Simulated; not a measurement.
# TiC (model cell, started as layered BN type): phonon inputs changed

Which inputs matter for the phonons of TiC (model cell, started as layered BN type), and which break the run?

Method: DFT PBE, scalar-relativistic, plane waves, PAW.

The structure was built from a prototype and need not be the compound's stable phase.

## 1. The starting structure

The structure is hexagonal, space group P6_3/mmc (No. 194). The conventional cell has a = 3.615 Å, b = 3.615 Å, c = 4.287 Å, α = 90.00°, β = 90.00°, γ = 120.00°. Nearest to Ti lie 5 C at 2.09 to 2.14 Å. Nearest to C lie 5 Ti at 2.09 to 2.14 Å. Farther neighbours are not listed.

## 2. Linear response at the zone centre

The cell comes from relaxations at this level that are not shown. The zone centre comes first: it holds the modes that light can see, as far as symmetry allows. No field response is asked, since the mesh shows no gap.

Contents of input.yaml:

```yaml
crystal:
  lattice:
    - [3.6148821752, -3.111e-06, 0.0]
    - [-1.8074383934, 3.1305813509, 0.0]
    - [0.0, 0.0, 4.2869033657]
  atoms:
    - { symbol: Ti, position: [0.3333333333, 0.6666666667, 0.25] }
    - { symbol: Ti, position: [0.6666666667, 0.3333333333, 0.75] }
    - { symbol: C, position: [0.6666666667, 0.3333333333, 0.25] }
    - { symbol: C, position: [0.3333333333, 0.6666666667, 0.75] }
kpoints:
  mp_grid: { grid: [15, 15, 12] }
hamiltonian:
  xc: pbe
scf:
  occupations: { method: methfessel_paxton, width: 0.2 }
output:
  eigenvalues: true
phonons:
  method: dfpt
```

The run is started by

```sh
$ dft run input.yaml --threads 4 --pin off --max-ram 7168MiB --backend cpu --events-out ev --progress --plain --runs-dir out
```

Numbers of over 12 decimals in the logs are rounded to 6 here.

What it wrote:

```text
Engine: dft, x86_64-unknown-linux-gnu
Pseudopotentials: kind: paw
Pseudopotential: Ti, paw, valence charge 12, recommended cutoff 420 eV (normal), Ti.paw
Pseudopotential: C, paw, valence charge 4, recommended cutoff 420 eV (normal), C.paw
Functional definition: PBE
  parameter kappa = 0.804
  parameter beta = 0.066725
  exchange = pbe_x(kappa = kappa, mu = beta*pi^2/3)
  correlation = pbe_c(beta = beta)
Crystal: 4 atoms, lattice volume = 48.514 Å³
Basis set: ecut = 420 eV, 939 PW (Γ), exchange–correlation on 50×50×60 points (8 copies of the dense FFT grid, shifted against one another)
Bands: 20, of which v1, the nominal top of the filled ones, is band 16 counted from 1 (15 counted from 0)
Symmetry: 24 space group operations
k-points: 728 of 2700 (irreducible under 2 space group operations, time reversal used)
Non-local potential: Ti, projectors of the file, l = 0: 3, l = 1: 2, l = 2: 3, l = 3: 1
Non-local potential: C, projectors of the file, l = 0: 2, l = 1: 2, l = 2: 1
PAW form: soft (Blöchl's): semilocal exchange-correlation on the pseudo side does not see the compensation charge
PAW one-centre angular grid: Ti, 590 points (default); XC on 64 Gauss nodes
PAW one-centre angular grid: C, 110 points (default); XC on 64 Gauss nodes
Initial density: superposition of atomic densities (neutral atoms: chi_scale 0, normalization atom), corrected by the library's trained network
Initial wavefunctions: pseudopotential atomic-orbital guess
Functional: x = pbe(κ = 0.804, μ = 0.219515), c = pbe(β = 0.066725)
SCF iter   1: F=—  HF=-5503.567397 eV  |F-HF|=—  |Δ(HF+E_count)|=         —  Δρ=7.02e-3  dr2=1.40e-2  ethr=1.77e-3  ⟨swp⟩=4.1  Hψ=60305  notcnv=0
preconditioner: auto → Kerker (q_TF=auto, 2.545 Å⁻¹)  [metal: Δε(μ)=0.059 eV  Ē_g=6.289 eV  σ=0.200 eV  W_gap=0.25  n_scr=20 (ndim 8)  ℏωp=21.3 eV  f_vac=0.000  D(μ)=0.38/eV (n_scr^D=0)]
SCF iter   2: F=—  HF=-5503.563166 eV  |F-HF|=—  |Δ(HF+E_count)|=   4.23e-3  S|Δr|=    0.00e0  Δρ=3.48e-3  dr2=3.35e-3  ethr=4.39e-5  ⟨swp⟩=1.2  Hψ=20680  notcnv=0
SCF iter   3: F=—  HF=-5503.561966 eV  |F-HF|=—  |Δ(HF+E_count)|=   1.20e-3  S|Δr|=    0.00e0  Δρ=6.59e-4  dr2=2.18e-4  ethr=1.05e-5  ⟨swp⟩=2.8  Hψ=26449  notcnv=0
SCF iter   4: F=—  HF=-5503.561909 eV  |F-HF|=—  |Δ(HF+E_count)|=   5.79e-5  S|Δr|=    0.00e0  Δρ=1.76e-4  dr2=1.72e-5  ethr=6.81e-7  ⟨swp⟩=2.2  Hψ=19669  notcnv=0
SCF iter   5: F=—  HF=-5503.561904 eV  |F-HF|=—  |Δ(HF+E_count)|=   4.58e-6  S|Δr|=    0.00e0  Δρ=5.31e-5  dr2=2.07e-6  ethr=5.38e-8  ⟨swp⟩=2.3  Hψ=19162  notcnv=0
SCF iter   6: F=—  HF=-5503.561903 eV  |F-HF|=—  |Δ(HF+E_count)|=   6.15e-7  S|Δr|=    0.00e0  Δρ=1.47e-5  dr2=1.02e-7  ethr=6.47e-9  ⟨swp⟩=2.1  Hψ=18408  notcnv=0
SCF iter   7: F=—  HF=-5503.561903 eV  |F-HF|=—  |Δ(HF+E_count)|=   6.25e-8  S|Δr|=    0.00e0  Δρ=3.27e-6  dr2=4.96e-9  ethr=3.19e-10  ⟨swp⟩=2.0  Hψ=20303  notcnv=0
SCF iter   8: F=—  HF=-5503.561903 eV  |F-HF|=—  |Δ(HF+E_count)|=   2.49e-9  S|Δr|=    0.00e0  Δρ=4.73e-7  dr2=8.16e-11  ethr=1.55e-11  ⟨swp⟩=2.1  Hψ=20508  notcnv=0
SCF iter   9: F=-5503.561903 eV  HF=-5503.561903 eV  |F-HF|=0.00e0  |Δ(HF+E_count)|=  9.19e-11  S|Δr|=    0.00e0  Δρ=8.16e-8  dr2=2.60e-12  ethr=1.00e-12  ⟨swp⟩=5.3  Hψ=58999  notcnv=0
SCF 1 converged in 9 iterations: F = -5503.561903 eV  dr2 = 2.60e-12
  greatest PAW one-centre occupation: 0.999 electrons in one spin orbital (limit 2), on the Ti atom at site 1 (counted from 0), in its partial waves of l = 0
DFPT response loops at Γ: preconditioner auto → Kerker (q_TF=auto, 2.545 Å⁻¹) (partly filled bands, converged f_vac=0.000); β = 1.00, the filter's whole step (`scf.mixing.beta` (0.50) is not read by the response loops under this deck's `scf.mixing.preconditioner`; to damp them name `kerker` or `kerker_dos`, under which they read `scf.mixing.beta`, and type it under 1.00, their step now; both keys bind the ground state too); Broyden in place of MSR1
SCF converged after 9 iterations
Stability not checked: this state was not tested for a lower state beside it, because cold or Methfessel-Paxton smearing, or corrected tetrahedra, fill the levels in a way that the test cannot read (fill_not_monotonic; see scf.lower_state_search)
Free energy (F): -5503.561903 eV
Harris-Foulkes:  -5503.561903 eV  (|F-HF|=0.00e0)
Internal energy: -5503.563283 eV  (E = F + TS)
E sigma→0 (E₀):  -5503.562248 eV
Entropy (-TS):   0.001380 eV (0.345 meV/atom)
Fermi energy:    11.558017 eV
--- Per-component energies (eV) ---
  E_band       = -314.992850
  E_kinetic    = 722.584418
  E_local      = -1971.605009  (includes V_loc(G=0)·N_el)
  E_nonlocal   = 65.012543
  E_hartree    = 792.862484
  E_xc         = -293.185183
  E_vxc        = -365.848961  (∫ρ·V_xc dr)
  E_paw        = -2290.749115  (= ΣΔE_a)
  E_vpaw       = -350.861095  (= ΣTr[D̂ρ^β])
  E_aug_tail   = 0.000307  (compensation charges beyond the density's cutoff)
  E_ewald      = -2528.483729
  E_smearing   = 0.001380  (= −TS)
  E_closure    = 0.000000  (closes the sum)
  Σ components = -5503.561903   (vs F -5503.561903, Δ=0.00e0)
--- Band table (eV; the first three rows and the last of 728) ---
  k-point 0: bands = [... 12 lower, 9.0723, 9.0723, 9.1168, 12.3068, 12.3068, 13.3586, 13.6028, 14.5213]
  k-point 1: bands = [... 12 lower, 9.0156, 9.0309, 9.0309, 12.4030, 12.4030, 12.5590, 14.2706, 14.5474]
  k-point 2: bands = [... 12 lower, 8.8681, 8.9267, 8.9267, 11.6040, 12.6665, 12.6665, 14.6070, 14.6070]
  k-point 727: bands = [... 12 lower, 9.6052, 9.8504, 10.2892, 10.7533, 11.7346, 12.8085, 14.3560, 14.5670]
--- Phonons (Γ-DFPT): 4 representative perturbations + reference, on 728 of 2700 k-points (Σ response iterations 12) ---
  k mesh reduced under 2 symmetry operations, with k and −k counted as one. Each operation leaves every solved perturbation unchanged. A smaller set is not used because it would not reduce the number of displacements times k-points to solve
  ASR residual: 8.890e-5 → 0.000e0 eV/Å²; symmetrization residual: 1.460e-4 eV/Å²
  ASR residual per site (eV/Å²): 7.44e-6 7.44e-6 8.89e-5 8.89e-5
  Γ frequencies (cm⁻¹): 0.00 0.00 0.00 291.70 309.92 309.92 377.73 561.10 561.10 579.83 589.60 589.60
  non-analytic LO–TO correction: not included (Born effective charges unavailable; polar crystals: no LO–TO splitting at Γ)
```

The job ended after 44 s (4 threads of Intel Xeon 6975P-C (Granite Rapids), shared host; peak memory 2.6 GiB).

Reading the cycles: dr2 is the Hartree energy of the density residual (eV), the measure of convergence; HF is the Harris–Foulkes estimate of the energy, which meets the free energy F at convergence.

Numbers from this step:

* volume per atom: 12.13 Å³
* gap on the k-mesh: 0 eV
* sum-rule residual before enforcement: 8.89e-5 eV/Å²
* point group: 6/mmm
* highest optical mode at the zone centre (no LO-TO term): 589.6 cm⁻¹
* lowest optical zone-centre mode: 291.7 cm⁻¹

Patterns of degenerate modes are one choice out of their space. The modes at Γ (shares of kinetic energy by element, %):

```csv
mode,frequency (cm⁻¹),symmetry,Ti %,C %
1,0.0,acoustic,80,20
2,0.0,acoustic,80,20
3,0.0,acoustic,80,20
4,291.7,A2u,20,80
5,309.9,E2g,96,4
6,309.9,E2g,96,4
7,377.7,B1g,100,0
8,561.1,E2g,4,96
9,561.1,E2g,4,96
10,579.8,B1g,0,100
11,589.6,E1u,20,80
12,589.6,E1u,20,80
```

Displacements in mode 4 (291.7 cm⁻¹), the largest set to 1:
```
Ti1  0.00  0.00 -0.25
Ti2  0.00  0.00 -0.25
C3   0.00  0.00  1.00
C4   0.00  0.00  1.00
```

Displacements in mode 6 (309.9 cm⁻¹), the largest set to 1:
```
Ti1 -1.00  0.00  0.00
Ti2  1.00  0.00  0.00
C3  -0.41  0.00  0.00
C4   0.41  0.00  0.00
```

Before it was imposed, the acoustic sum rule was missed by 8.9e-5 eV/Å². Small misses are needed for a sound result but don't prove that mesh and cutoff are converged. The lowest optical mode is real, 292 cm⁻¹.

## 3. Phonons on a q mesh

Stability and thermal properties need the whole zone. Linear response on a 3×3×4 q mesh gives force constants as far as a supercell of that size would.

input.yaml: that of step 2 with these lines changed.

```diff
@@ -20 +20,9 @@
   method: dfpt
+  qmesh: [3, 3, 4]
+  temperatures: { t_max: 1000, t_step: 50 }
+  qpath:
+    path:
+      - [[0.0, 0.0, 0.0], [0.5, 0.0, 0.0], [0.33333333, 0.33333333, 0.0], [0.0, 0.0, 0.0], [0.0, 0.0, 0.5], [0.5, 0.0, 0.5], [0.33333333, 0.33333333, 0.5], [0.0, 0.0, 0.5]]
+      - [[0.5, 0.0, 0.5], [0.5, 0.0, 0.0]]
+      - [[0.33333333, 0.33333333, 0.5], [0.33333333, 0.33333333, 0.0]]
+    npoints: 10
```

What it wrote:

```text
Warning: phonons: the dynamical matrix that this run interpolates holds no multipole term above the dipole-dipole one, and a site of this crystal is no centre of inversion, so its interpolated transverse optical and acoustic branches and sound speeds can stay off near Gamma, and the density of states and the thermodynamics with them. What a run solves at a wave vector of phonons.qpoints, Gamma apart, where the deck admits one, is free of this, and under fd what a larger phonons.supercell samples
[...]
Crystal: 4 atoms, lattice volume = 48.514 Å³
Basis set: ecut = 420 eV, 939 PW (Γ), exchange–correlation on 50×50×60 points (8 copies of the dense FFT grid, shifted against one another)
Bands: 20, of which v1, the nominal top of the filled ones, is band 16 counted from 1 (15 counted from 0)
Symmetry: 24 space group operations
k-points: 189 of 2700
[...]
SCF iter   1: F=—  HF=-5503.567391 eV  |F-HF|=—  |Δ(HF+E_count)|=         —  Δρ=7.02e-3  dr2=1.40e-2  ethr=1.77e-3  ⟨swp⟩=4.1  Hψ=15580  notcnv=0
[...]
SCF iter   9: F=-5503.561903 eV  HF=-5503.561903 eV  |F-HF|=9.09e-13  |Δ(HF+E_count)|=  8.91e-11  S|Δr|=    0.00e0  Δρ=8.41e-8  dr2=2.81e-12  ethr=1.00e-12  ⟨swp⟩=5.3  Hψ=15313  notcnv=0
SCF 1 converged in 9 iterations: F = -5503.561903 eV  dr2 = 2.81e-12
[...]
iter 1 solved again at ethr=2.77e-8 eV; its pass at ethr=3.10e-3 eV (dr2=8.86e-6 eV) is discarded
SCF iter   1: F=—  HF=-5503.561902 eV  |F-HF|=—  |Δ(HF+E_count)|=         —  Δρ=2.21e-7  dr2=1.03e-11  ethr=2.77e-8  ⟨swp⟩=3.6  Hψ=25757  notcnv=0
eigensolver tolerance schedule: the retry pair's looser diagonalisation over-reported the residual by 862647.44 of it (diagonalisation noise at an unbounded share of the residual, at the tolerance the schedule requests for it); recorded, not acted on — ethr = c·dr2/N_el stays at c = 1.0e-1
[...]
SCF iter   2: F=—  HF=-5503.561903 eV  |F-HF|=—  |Δ(HF+E_count)|=   1.54e-6  S|Δr|=    0.00e0  Δρ=1.11e-7  dr2=2.96e-12  ethr=1.00e-12  ⟨swp⟩=2.0  Hψ=14090  notcnv=0
SCF iter   3: F=-5503.561903 eV  HF=-5503.561903 eV  |F-HF|=0.00e0  |Δ(HF+E_count)|=  1.82e-12  S|Δr|=    0.00e0  Δρ=7.14e-8  dr2=1.31e-12  ethr=1.00e-12  ⟨swp⟩=1.0  Hψ=8316  notcnv=0
SCF 2 converged in 3 iterations: F = -5503.561903 eV  dr2 = 1.31e-12
phonons: the bands overlap, so this run is a metal and interpolates without the dipole-dipole term. If the crystal is really an insulator or semiconductor, its LO-TO splitting is missing
NSCF: frozen V_eff on 189 k-points
[...]
DFPT response loops at q = (0, 0, 0) (fractional): preconditioner auto → Kerker (q_TF=auto, 2.545 Å⁻¹) (partly filled bands, converged f_vac=0.000); β = 1.00, the filter's whole step (`scf.mixing.beta` (0.50) is not read by the response loops under this deck's `scf.mixing.preconditioner`; to damp them name `kerker` or `kerker_dos`, under which they read `scf.mixing.beta`, and type it under 1.00, their step now; both keys bind the ground state too); Broyden in place of MSR1
[...]
phonons.qmesh, q = [0.0000, 0.3333, 0.2500]: its response loops start from zero, take more passes and end by a threshold: the memory limit or budget leaves too little room for the subspace of the ground state's own states beside the solves, or none could be made (phonons.method)
[...]
SCF converged after 9 iterations
[...]
Free energy (F): -5503.561903 eV
[...]
Internal energy: -5503.563283 eV  (E = F + TS)
E sigma→0 (E₀):  -5503.562248 eV
Entropy (-TS):   0.001380 eV (0.345 meV/atom)
Fermi energy:    11.558017 eV
[...]
--- Band table (eV; the first three rows and the last of 189) ---
  k-point 0: bands = [... 12 lower, 9.0723, 9.0723, 9.1168, 12.3068, 12.3068, 13.3586, 13.6028, 14.5213]
  k-point 1: bands = [... 12 lower, 9.0156, 9.0309, 9.0309, 12.4030, 12.4030, 12.5590, 14.2706, 14.5474]
  k-point 2: bands = [... 12 lower, 8.8681, 8.9267, 8.9267, 11.6040, 12.6665, 12.6665, 14.6070, 14.6070]
  k-point 188: bands = [... 12 lower, 9.0061, 9.0061, 9.8769, 9.8769, 12.4794, 12.4794, 14.8493, 14.8493]
--- Phonons (Γ-DFPT): 4 representative perturbations + reference (Σ response iterations 12) ---
  ASR residual: 9.468e-5 → 0.000e0 eV/Å²; symmetrization residual: 1.865e-6 eV/Å²
  ASR residual per site (eV/Å²): 1.00e-5 1.00e-5 9.47e-5 9.47e-5
[...]
--- Phonons (arbitrary-q DFPT): 9 irreducible q on the 3×3×4 mesh ---
  q = [0.0000, 0.0000, 0.0000] (star 1, of the zone-centre solve; hermiticity 2.43e-7, symmetrization 8.84e-9): -0.00 -0.00 0.00 291.70 309.92 309.92 377.73 561.10 561.10 579.83 589.60 589.60
  q = [0.0000, 0.0000, 0.2500] (star 2, 4 solved perturbations in 3360 linear systems a pass and spin channel, the states on 1356 of 2700 k-point pairs; hermiticity 2.57e-7, symmetrization 2.51e-8): 112.54 112.54 198.23 284.98 284.98 372.31 547.90 565.71 565.71 575.87 575.87 605.56
[...]
sum rule: each row above includes the acoustic sum rule's correction from the zone centre's row sums; it moved no ω² by more than (1.46 cm⁻¹)²
  mesh force constants: q→R imaginary residual 1.21e-16; ASR residual 9.468e-5 → 0.000e0 eV/Å²; symmetrization residual 1.954e-14 eV/Å²
  interpolated dispersion: 93 rows × 12 modes
  density of states and harmonic sums: on the 21×21×16 q-mesh, interpolated from the force constants of a 3×3×4 supercell (no non-analytic term)
  largest difference from the sums on the solved wave vectors: F 1.65e-2 eV, S 2.37e-5 and C_V 7.14e-6 eV/K
  zero-point energy: 0.320201 eV/cell   skipped modes (ω ≤ 0): 3   left out of the sums: 3.54e-5 of the cell's modes: C_V's classical limit lies that fraction below 3 k_B per atom; for a crystal, a wire or a layer, F and S can be off by more, and a phonons.interpolated_qmesh denser along its periods is the remedy for the sampling
```

The job ended after 16 min (4 threads; peak memory 5.1 GiB; 63 min of CPU time).

Numbers from this step:

```
sum-rule residual before enforcement                    : 9.47e-5 eV/Å²
lowest frequency on the path                            : 0 cm⁻¹
highest frequency on the path or at a solved wavevector : 696.3 cm⁻¹
mean frequency                                          : 430.4 cm⁻¹
Debye temperature (second moment)                       : 858 K
logarithmic mean frequency                              : 389.7 cm⁻¹
lowest mode on the q mesh (acoustic modes at Γ apart)   : 84.95 cm⁻¹
zero-point energy per atom                              : 80.05 meV
heat capacity at 300 K                                  : 17.45 J/(mol atoms K)
vibrational entropy at 300 K                            : 13.71 J/(mol atoms K)
```

Frequencies (cm⁻¹) solved at each irreducible wavevector; negative means imaginary. Frequencies by wavevector, by row:

```csv
q in reciprocal lattice units,star,mode 1,mode 2,mode 3,mode 4,mode 10,mode 11,mode 12
0 0 0,1,0,0,0,291.7,579.8,589.6,589.6
0 0 0.25,2,112.5,112.5,198.2,285,575.9,575.9,605.6
0 0 -0.5,1,212.2,212.2,212.2,212.2,568.3,633.4,633.4
0 0.3333 0,6,85,191.5,256.3,328.2,566.8,612.2,654
0 0.3333 0.25,12,148.2,203.5,295.6,306.7,563.1,650,670.8
0 0.3333 -0.5,6,238.8,238.8,240.3,240.3,553.8,685.2,685.2
0.3333 0.3333 0,2,205.5,290.5,290.5,325.6,595.5,631.3,631.3
0.3333 0.3333 0.25,4,230.9,261.7,261.7,339.7,586.6,663.8,663.8
0.3333 0.3333 -0.5,2,244.4,244.4,290.5,290.5,563,690.1,690.1
```

Symmetry leaves 9 wavevectors to solve. The lowest mode among them, the acoustic zeros apart, lies at q = (0, 0.333, 0) and is real, 85.0 cm⁻¹.

(Continued in part 2 of 2.)

[Logs are printed without paths, hosts, clocks, repeated set-up lines and the standing remarks that a program may print on its own settings, such as how far it seeks lower states.]

[Hosts, paths, dates, database ids (printed as entryN), source tags and the programs' standing remarks are cut or masked in the printed files.]
